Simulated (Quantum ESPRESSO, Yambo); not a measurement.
# A GW chain in Yambo: MgF2 (1T monolayer), part 2 of 2

Aim: the G0W0 gap of MgF2 (1T monolayer) on PBE, step by step.

Quantum ESPRESSO 7.5 and Yambo 5.3.0; PBE and many-body steps on it, plane waves. Known limits of the many-body steps: not at the basis limit.

So far. Step 3 (Bands along the symmetry lines): The gap is 7.616 eV, as in the run before at this level. Step 4 (Empty states on the mesh, 9×9×1 mesh, 65 bands): On this mesh the gap is 7.624 eV.

## Step 5: Conversion and set-up

This step: Yambo 5.3.0; conversion and set-up on PBE, plane waves, norm-conserving pseudopotentials.

The states are converted to the many-body program's format and the q mesh is built.

Started as:

```console
> (cd o/x.save; p2y > p2y.log; mv SAVE ../..); yambo > setup.log
```

The log of the run:

```text
 Yambo, version 5.3.0

 [02] CORE Variables Setup
 =========================

  [02.01] Unit cells
  ==================

  Cell kind             :  HCP
  Atoms in the cell     :  Mg  F
  number of Mg atoms    :  1
  number of F  atoms    :  2

  List of atomic masses
  Mass of Mg    :  24.30500
  Mass of F     :  18.99800

  List of atomic coordinates    : [cc]
  Mg1       :   0.00000   0.00000  13.22808  order 1
  F1       : -0.60524E-09   3.3519       15.031      order 2
  F2       :   2.90281   1.67594  11.42482  order 3

  Alat factors          :   5.80561   5.02781  26.45617 [a.u.]
  Direct lattice volume :  772.2430 [a.u.]
  Direct lattice vectors:  A[ 1 ]  A[ 2 ]  A[ 3 ]
   A[ 1 ]:   1.0000      0.11276E-09   0.0000      [iru]
    5.8056      0.56692E-09   0.0000      [cc]
   A[ 2 ]: -0.500000  1.000000  0.000000  [iru]
  -2.902807  5.027810  0.000000  [cc]
   A[ 3 ]:  0.000000  0.000000  1.000000  [iru]
    0.00000   0.00000  26.45617  [cc]

  Recip. lattice volume :  0.321207 [a.u.]
  Recip. lattice vectors:  B[ 1 ]  B[ 2 ]  B[ 3 ]
   B[ 1 ]:  1.000000  0.500000  0.000000  [iku]
   1.082260  0.624843 -0.000000  [cc]
   B[ 2 ]: -0.11276E-09   1.0000       0.0000      [iku]
  -0.12203E-09   1.2497       0.0000      [cc]
   B[ 3 ]:  0.000000  0.000000  1.000000  [iku]
   0.000000 -0.000000  0.237494  [cc]

  [02.02] Symmetries
  ==================

  Inversion symmetry    : yes
  Spatial inversion     : yes
  Inversion index       :   7
  K-space Time-reversal : no
  Magnetic symmetries   : no
  Group table correct   : yes
  Symmetries units      :  [cc]

   [S  1]:   1.0000      0.15437E-25   0.0000      0.16648E-15   1.0000       0.0000       0.0000       0.0000       1.0000
   [S  2]:   1.0000      0.19530E-09   0.0000      0.18793E-09  -1.0000       0.0000       0.0000       0.0000      -1.0000
   [S  3]: -0.500000  0.866025  0.000000 -0.866025 -0.500000  0.000000  0.000000  0.000000  1.000000
[...]
[S 11]:  0.500000  0.866025  0.000000  0.866025 -0.500000  0.000000  0.000000  0.000000  1.000000
   [S 12]:  0.500000 -0.866025  0.000000 -0.866025 -0.500000  0.000000  0.000000  0.000000  1.000000

  [02.03] Reciprocal space
  ========================

  nG shells         :   3339
  nG charge         :   69021
  nG WFs            :  10733
  nC WFs            :   8682
  G-vecs. in first 80 shells:  [ Number ]
     1    3    5    7    9   11   17   29   41
    43   55   67   69   81   93   95  107  109
   115  127  139  151  163  175  177  189  201
[...]
777   789   801   825   837   849   861   873
  ...
  Shell energy in first 80 shells:  [ mHa ]
[...]
5754.98      5917.23      5943.61      6171.05      6308.40      6345.39      6403.62      6481.27      6535.84
    6847.89      7027.72      7055.92      7108.67      7126.25      7140.53      7184.48      7219.65      7270.92
[...]
WF components:   8598
  K [ 3]         [rlu]:  0.64487E-26  0.22222       0.0000
         WF components:   8606
[...]
K [ 8]         [rlu]:  0.111111  0.333333  0.000000
[...]
K [ 9]         [rlu]:  0.111111  0.444444  0.000000
[...]
K [10]         [rlu]:  0.222222  0.222222  0.000000
[...]
K [11]         [rlu]:  0.222222  0.333333  0.000000
         WF components:   8662
  K [12]         [rlu]:  0.333333  0.333333  0.000000
         WF components:   8646

  [02.05] Energies & Occupations
  ==============================

  [X] === General ===
  [X] Electronic Temperature                        :  0.000000  0.000000 [eV K]
  [X] Bosonic    Temperature                        :  0.000000  0.000000 [eV K]
  [X] Finite Temperature mode                       : no
  [X] El. density                                   :  0.20973E+24 [cm-3]
  [X] Fermi Level                                   : -6.480783 [eV]

  [X] === Gaps and Widths ===
  [X] Conduction Band Min                           :  7.624131 [eV]
  [X] Valence Band Max                              :  0.000000 [eV]
  [X] Filled Bands                                  :  12
  [X] Empty Bands                                   :   13   65
  [X] Direct Gap                                    :  7.849246 [eV]
  [X] Direct Gap localized at k                     :  1
  [X] Indirect Gap                                  :  7.624131 [eV]
  [X] Indirect Gap between kpts                     :   7   1
  [X] Last valence band width                       :  0.264435 [eV]
  [X] 1st conduction band width                     :  6.246490 [eV]

  E @ K [ 1]:  [eV]
  -70.77950 -37.57147 -37.52490 -37.52490 -20.10028 -19.26748  -1.97010  -0.97744
[...]
occ @ K [ 1]
[...]
E @ K [ 2]:  [eV]
[...]
occ @ K [ 2]
[...]
E @ K [ 3]:  [eV]
[...]
occ @ K [ 3]
[...]
E @ K [ 8]:  [eV]
[...]
occ @ K [ 8]
[...]
E @ K [ 9]:  [eV]
[...]
occ @ K [ 9]
[...]
E @ K [10]:  [eV]
[...]
occ @ K [10]
[...]
E @ K [11]:  [eV]
[...]
occ @ K [11]
[...]
E @ K [12]:  [eV]
[...]
occ @ K [12]
[...]
2.000000  2.000000  2.000000  2.000000  0.000000  0.000000  0.000000  0.000000
   0.000000  0.000000  0.000000  0.000000  0.000000  0.000000  0.000000  0.000000

 [03] Transferred momenta grid and indexing
 ==========================================

 IBZ Q-points                                      :  12
 BZ  Q-points                                      :   81

 K/Q-points units:
 rlu = crystal or reduced units; cc = cartesian coordinates; iku = interal k-units

 Q [ 1]         [rlu]:  0.000000  0.000000  0.000000
 Q [ 2]         [rlu]:  0.21360E-16  0.11111       0.0000
 Q [ 3]         [rlu]:  0.42720E-16  0.22222       0.0000
[...]
Q [ 8]         [rlu]:  0.111111  0.333333  0.000000
 Q [ 9]         [rlu]:  0.111111  0.444444  0.000000
 Q [10]         [rlu]:  0.222222  0.222222  0.000000
 Q [11]         [rlu]:  0.222222  0.333333  0.000000
 Q [12]         [rlu]:  0.333333  0.333333  0.000000

  [03.01] X indexes
  =================

   [03.01.01] Sigma indexes
   ========================

 [06] Game Over & Game summary
```

## Step 6: Screening and self-energy, 9×9×1 mesh, 65 bands, screening to 108.8 eV

Now the one-shot GW correction: screening in the RPA, then the self-energy of the levels asked for.

This step: G0W0 on PBE, plane waves, norm-conserving pseudopotentials.

The input, gw1.in:

```
HF_and_locXC
gw0
dyson
ppa
em1d
rim_cut
rim_w
RandQpts= 3000000
RandGvec= 100 RL
CUTGeo= "slab z"
RandGvecW= 9 RL
EXXRLvcs= 76 Ry
VXCRLvcs= 304 Ry
Chimod= "HARTREE"
% BndsRnXp
 1 | 65 |
%
NGsBlkXp= 8 Ry
% LongDrXp
 1 | 1 | 0 |
%
% GbndRnge
 1 | 65 |
%
DysSolver= "n"
ExtendOut
PPAPntXp= 27.21138 eV
% QPkrange
 1 | 12 | 7 | 17 |
%
```

Started as:

```console
> OMP_NUM_THREADS=1 mpirun -n 4 yambo -F gw1.in -J gw1 -C gw1 > gw1.log
```

The log of the run:

```text
 Yambo, version 5.3.0

 [02] CORE Variables Setup
 =========================

  [... cell, symmetries and grids as in the set-up ...]

  [02.05] Energies & Occupations
  ==============================

  [X] === General ===
  [X] Electronic Temperature                        :  0.000000  0.000000 [eV K]
  [X] Bosonic    Temperature                        :  0.000000  0.000000 [eV K]
  [X] Finite Temperature mode                       : no
  [X] El. density                                   :  0.20973E+24 [cm-3]
  [X] Fermi Level                                   : -6.480783 [eV]

  [X] === Gaps and Widths ===
  [X] Conduction Band Min                           :  7.624131 [eV]
  [X] Valence Band Max                              :  0.000000 [eV]
  [X] Filled Bands                                  :  12
  [X] Empty Bands                                   :   13   65
  [X] Direct Gap                                    :  7.849246 [eV]
  [X] Direct Gap localized at k                     :  1
  [X] Indirect Gap                                  :  7.624131 [eV]
  [X] Indirect Gap between kpts                     :   7   1
  [X] Last valence band width                       :  0.264435 [eV]
  [X] 1st conduction band width                     :  6.246490 [eV]

 [03] Transferred momenta grid and indexing
 ==========================================

 IBZ Q-points                                      :  12
 BZ  Q-points                                      :   81

 K/Q-points units:
 rlu = crystal or reduced units; cc = cartesian coordinates; iku = interal k-units

 Q [ 1]         [rlu]:  0.000000  0.000000  0.000000
 Q [ 2]         [rlu]:  0.21360E-16  0.11111       0.0000
 Q [ 3]         [rlu]:  0.42720E-16  0.22222       0.0000
 Q [ 4]         [rlu]:  0.64080E-16  0.33333       0.0000
 Q [ 5]         [rlu]:  0.85440E-16  0.44444       0.0000
 Q [ 6]         [rlu]:  0.111111  0.111111  0.000000
 Q [ 7]         [rlu]:  0.111111  0.222222  0.000000
 Q [ 8]         [rlu]:  0.111111  0.333333  0.000000
 Q [ 9]         [rlu]:  0.111111  0.444444  0.000000
 Q [10]         [rlu]:  0.222222  0.222222  0.000000
 Q [11]         [rlu]:  0.222222  0.333333  0.000000
 Q [12]         [rlu]:  0.333333  0.333333  0.000000

 [04] Coloumb potential Random Integration (RIM)
 ===============================================

 Performing RIM of v_slab

  [04.01] RIM initialization
  ==========================

  * Diagonal components only detected *

  8 x (sBL volume)        :  0.031724 [a.u.]
  sBZ random points       :  3000000
  Points outside the sBZ  :  24000829
  RL volume               :  0.321207 [a.u.]
  Integrated volume       :  0.321196 [a.u.]

  [04.02] RIM integrals
  =====================

  Gamma point sphere radius             :  0.032603 [a.u.]
  Points outside the sphere             :  2398884
  [Int_sBZ(q=0) 1/q^2]*(Vol_sBZ)^(-1/3) =:  7.285841
                                 should be <:  7.795600

  Summary of Coulomb integrals for non-metallic bands |Q|[au] RIM/Bare

  Q [1] 0.100000E-4 0.934609 * Q [2] 0.138854 0.915520
  Q [6] 0.240502 0.995048 * Q [3] 0.277708 1.004072
  Q [7] 0.367373 1.010918 * Q [4] 0.416562 1.010902
  Q [10] 0.481004 1.009718 * Q [8] 0.500645 1.009284
  Q [5] 0.555416 1.008050 * Q [11] 0.605251 1.007006
  Q [9] 0.636309 1.006433 * Q [12] 0.721507 1.005101
  Non-periodic chartesian directions : none
  Optical renormalization            :  26.45617 [au]
  Polarizability dimension           : length

 [05] Coloumb potential CutOffslab
 =================================

 Cut directionsZ
 Slab Cutoff:Z
 Symmetry test passed : yes

 [06] Dipoles
 ============

  [06.01] Setup: observables and procedures
  =========================================

 [07] Dynamic Dielectric Matrix (PPA)
 ====================================

 [WR./gw1//ndb.pp]---------------------------------------------------------------
  Brillouin Zone Q/K grids (IBZ/BZ)                :   12   81   12   81
  RL vectors                                       :  10741 [WF]
  Coulomb cutoff potential                         : slab z
  Electronic Temperature                           :  0.000000 [K]
  Bosonic    Temperature                           :  0.000000 [K]
  PPA    diel. fun.  energies                      : Perdew, Burke & Ernzerhof(X)+Perdew, Burke & Ernzerhof(C)
  wavefunctions                                    : Perdew, Burke & Ernzerhof(X)+Perdew, Burke & Ernzerhof(C)
  Global Gauge                                     : length
  X matrix size                                    :  307
  X band range                                     :    1   65
  X e/h energy range                               : -1.000000 -1.000000 [eV]
  X Time ordering                                  : R
  X Hxc Kernel                                     : HARTREE
  X Drude frequency                                :  0.000000  0.000000
  X poles                                          :  100.0000 [o/o]
  RL vectors in the sum                            :  10741
  [r,Vnl] included                                 : yes
  Field direction                                  :  0.707107E-5  0.707107E-5   0.00000
  BZ energy Double Grid                            : no
  BZ energy DbGd points                            : 0
  BZ Q point size factor                           : -1.000000
  X Optical Averaged directions                    : none

 [08] Local Exchange-Correlation + Non-Local Fock
 ================================================

 [VXC] Plane waves :   69021
 [EXS] Plane waves :   8533

 QP @ state[ 1 ] K range:   1  12
 QP @ state[ 1 ] b range:   7  17

 [xc] Functional : Perdew, Burke & Ernzerhof(X)+Perdew, Burke & Ernzerhof(C)
 [xc] LIBXC used to calculate xc functional
  PP Number of Atomic Species                      :  2
  NLCC RL compoments                               :   69021
  PP Number of Atomic Species                      :  2
  NLCC RL compoments                               :   69021

 [xc] E_xc :  -17.33391 [Ha]
      E_xc :  -34.66782 [Ry]

  Local XC kind (lXC) : Perdew, Burke & Ernzerhof(X)+Perdew, Burke & Ernzerhof(C)
  Non-Local XC kind (nlXC) : Hartree-Fock

  Corrections @ K [1] :  [eV]
 <7|nlXC|7> = -28.41862 -0.39020E-17 <7|lXC|7> = -20.16046 -0.37763E-15
 <8|nlXC|8> = -29.97972  0.10946E-16 <8|lXC|8> = -22.10499 -0.18882E-15
 <9|nlXC|9> = -29.97974  0.64040E-17 <9|lXC|9> = -22.10499  0.000000
 <10|nlXC|10> = -30.54675 -0.24639E-17 <10|lXC|10> = -22.86581  0.000000
 <11|nlXC|11> = -30.54677 -0.24202E-17 <11|lXC|11> = -22.86580 -0.37763E-15
 <12|nlXC|12> = -29.48267 -0.13983E-16 <12|lXC|12> = -21.69977  0.37763E-15
 <13|nlXC|13> = -4.782369  0.10563E-17 <13|lXC|13> = -8.658478  0.37763E-15
 <14|nlXC|14> = -2.763956 -0.21812E-18 <14|lXC|14> = -5.375447  0.000000
 <15|nlXC|15> = -0.876545  0.81039E-19 <15|lXC|15> = -1.731053 -0.23602E-16
 <16|nlXC|16> = -2.145213  0.46945E-18 <16|lXC|16> = -4.473518 -0.18882E-15
[...]
Corrections @ K [2] :  [eV]
[...]
Corrections @ K [3] :  [eV]
[...]
Corrections @ K [4] :  [eV]
[...]
Corrections @ K [5] :  [eV]
[...]
[... 6 further k-points ...]
  Corrections @ K [12] :  [eV]
[...]
<13|nlXC|13> = -6.252477  0.90057E-18 <13|lXC|13> = -11.41802  0.000000
 <14|nlXC|14> = -5.830032 -0.23134E-18 <14|lXC|14> = -10.91038  0.47204E-16
 <15|nlXC|15> = -5.830013 -0.41398E-18 <15|lXC|15> = -10.91034 -0.14161E-15
 <16|nlXC|16> = -3.318110 -0.10961E-18 <16|lXC|16> = -7.431930  0.23602E-16
 <17|nlXC|17> = -1.452271  0.77043E-19 <17|lXC|17> = -4.402244  0.70806E-16

  [08.01] Hartree-Fock occupations report
  =======================================

  [Hartree-Fock] === General ===
  [Hartree-Fock] Electronic Temperature             :  0.000000  0.000000 [eV K]
  [Hartree-Fock] Bosonic    Temperature             :  0.000000  0.000000 [eV K]
  [Hartree-Fock] Finite Temperature mode            : no
  [Hartree-Fock] El. density                        :  0.20973E+24 [cm-3]
  [Hartree-Fock] Fermi Level                        : -6.480783 [eV]

  [Hartree-Fock] === Gaps and Widths ===
  [Hartree-Fock] Conduction Band Min                :  11.50024 [eV]
  [Hartree-Fock] Valence Band Max                   : -7.810243 [eV]
  [Hartree-Fock] Filled Bands                       :  12
  [Hartree-Fock] Empty Bands                        :   13   65
  [Hartree-Fock] Direct Gap                         :  19.50825 [eV]
  [Hartree-Fock] Direct Gap localized at k          :  1
  [Hartree-Fock] Indirect Gap                       :  19.31048 [eV]
  [Hartree-Fock] Indirect Gap between kpts          :  3  1
  [Hartree-Fock] Last valence band width            :  0.365627 [eV]
  [Hartree-Fock] 1st conduction band width          :  7.535927 [eV]

 [09] Dyson equation: Newton solver
 ==================================

  [09.01] RIM-W interpolation
  ===========================

  [WARNING] RIM-W works only for 2D semiconductors with slab cutoff
  Found compatible q grid: 2D
  q_min[ 1 ]:  0.11111      0.39148E-11   0.0000     [rlu]
   0.111111  0.055556  0.000000 [iku]
  q_min[ 2 ]:  0.94594E-12  0.11111       0.0000     [rlu]
  -0.11583E-10  0.11111       0.0000     [iku]
  G-vectors :   9
  G-vectors loaded:   61
  Number of interpolated frequencies:  2

  Evaluating coefficients q = 0
  Evaluating coefficients q = 0

  [09.02] RIM-W integrals
  =======================

  8 x (sBL volume)        :  0.031724 [a.u.]
  sBZ random points       :  3000000
  Points outside the sBZ  :  24000829
  RL volume               :  0.321207 [a.u.]
  Integrated volume       :  0.321196 [a.u.]

  [09.03] RIM integrals
  =====================

  Comparison between head Wc = W - v averages: < Wc > [au] RIM-W/RIM

   < -Wc [Q = 1] > 0.459880E-2 0.211884E-5 * < -Wc [Q = 2] > 0.001616 0.001589
   < -Wc [Q = 3] > 0.424597E-3 0.420574E-3 * < -Wc [Q = 4] > 0.167104E-3 0.166002E-3
   < -Wc [Q = 5] > 0.815216E-4 0.811583E-4 * < -Wc [Q = 6] > 0.576295E-3 0.571249E-3
   < -Wc [Q = 7] > 0.225668E-3 0.224200E-3 * < -Wc [Q = 8] > 0.106576E-3 0.106109E-3
   < -Wc [Q = 9] > 0.572566E-4 0.570984E-4 * < -Wc [Q = 10] > 0.118220E-3 0.117741E-3
   < -Wc [Q = 11] > 0.659454E-4 0.657870E-4 * < -Wc [Q = 12] > 0.412406E-4 0.411975E-4

  Comparison between head Wc = W - v averages: < Wc > [au] RIM-W/RIM

   < -Wc [G = 1,G`=0] > 0.459880E-2 0.211884E-5 * < -Wc [G = 2,G`=0] >-0.490276E-3  0.00000
   < -Wc [G = 3,G`=0] >-0.490264E-3  0.00000 * < -Wc [G = 4,G`=0] > 0.216492E-4  0.00000
   < -Wc [G = 5,G`=0] > 0.216480E-4  0.00000 * < -Wc [G = 6,G`=0] > 0.897500E-6  0.00000
   < -Wc [G = 7,G`=0] > 0.899597E-6  0.00000 * < -Wc [G = 8,G`=0] >-0.343275E-5  0.00000
   < -Wc [G = 9,G`=0] >-0.343291E-5  0.00000

 [10] G0W0 (W PPA)
 =================

 [  GW  ] Bands range     :    1   65
 [GW/PPA] G damping       :  0.100000 [eV]

 QP @ state[ 1 ] K range:   1  12
 QP @ state[ 1 ] b range:   7  17

  Sc/G bands                                       :    1   65
  Sc/G damping                                     :  0.100000 ev
  Sc bands terminator                              : no
  Sx RL components                                 :   8533

  QP @ state[ 1 ] K range                          :   1  12
  QP @ state[ 1 ] b range                          :   7  17
  GF energies kind                                 : Perdew, Burke & Ernzerhof(X)+Perdew, Burke & Ernzerhof(C)
  GF WF`s kind                                     : Perdew, Burke & Ernzerhof(X)+Perdew, Burke & Ernzerhof(C)
  Xs energies kind                                 : Perdew, Burke & Ernzerhof(X)+Perdew, Burke & Ernzerhof(C)
  Xs WF`s kind                                     : Perdew, Burke & Ernzerhof(X)+Perdew, Burke & Ernzerhof(C)

 [14] Game Over & Game summary
```

This step gave:

```
G0W0 gap on the mesh                         : 12.81 eV
starting gap on the mesh                     : 7.624 eV
k of the valence top                         : 0, 0.2222, 0
k of the conduction bottom                   : 0, 0, 0
least direct G0W0 gap on the computed points : 13.11 eV
Z at the valence top                         : 0.8444
Z at the conduction bottom                   : 0.9289
```

The gap on the mesh goes from 7.62 eV to 12.81 eV, a correction of +5.18 eV.

Limits: finite bands, cutoff and mesh. v1 is the top filled band, c1 the lowest empty one. The levels before and after the correction (eV, zero at the valence-band top of each column):

```
           conduction bottom  valence top
Kohn-Sham               7.62         0.00
     G0W0              12.81         0.00
```

```
                    level  energy (eV)
Kohn-Sham         Γ v3-v2       -0.359
Kohn-Sham            Γ v1       -0.225
Kohn-Sham            Γ c1        7.624
Kohn-Sham            Γ c2        9.195
Kohn-Sham            Γ c3        9.905
Kohn-Sham  (0 0.222 0) v3       -0.811
Kohn-Sham  (0 0.222 0) v2       -0.447
Kohn-Sham  (0 0.222 0) v1        0.000
Kohn-Sham  (0 0.222 0) c1        9.096
Kohn-Sham  (0 0.222 0) c2       10.194
Kohn-Sham  (0 0.222 0) c3       10.979
     G0W0         Γ v3-v2       -0.318
     G0W0            Γ v1       -0.303
     G0W0            Γ c1       12.806
     G0W0            Γ c2       13.804
     G0W0            Γ c3       13.356
     G0W0  (0 0.222 0) v3       -0.963
     G0W0  (0 0.222 0) v2       -0.446
     G0W0  (0 0.222 0) v1        0.000
     G0W0  (0 0.222 0) c1       14.404
     G0W0  (0 0.222 0) c2       14.803
     G0W0  (0 0.222 0) c3       14.573
```

## Step 7: Where the time went

Times are wall times on the hardware named with each run, good to a factor of about two.

```
                          step    time  memory (GiB)
                  ground state    10 s           0.4
bands along the symmetry lines   5.1 s          0.32
      empty states on the mesh   9.9 s          0.46
```

## Step 8: Summary of results

| Quantity | Value |
| --- | --- |
| PBE gap | 7.62 eV, indirect |
| G0W0 gap on the mesh | 12.81 eV |
| GW settings | 9×9×1 mesh, 65 bands, screening to 108.8 eV, Godby-Needs plasmon pole |
| known limits | not at the basis limit |

What this shows: G0W0 moves the gap on the mesh from 7.62 eV to 12.81 eV (+5.18 eV), with Z of 0.84 and 0.93 at the edges. The dearest step here is «screening and self-energy». Bands and cutoff are finite, so the gap is not at the basis limit. The miss can reach some tenths of an eV and take either sign; the mesh is an error of its own.

[Paths, hosts, dates, memory and timing lines, banners, echoed tables and standing remarks are left out of the program output.]

[Logs are printed without paths, hosts, clocks, repeated set-up lines and the standing remarks that a program may print on its own settings, such as how far it seeks lower states.]

[Runs of the session that timed out or met a known fault of the program may be left out.]

[Hosts, paths, dates, database ids (printed as entryN), source tags and the programs' standing remarks are cut or masked in the printed files.]
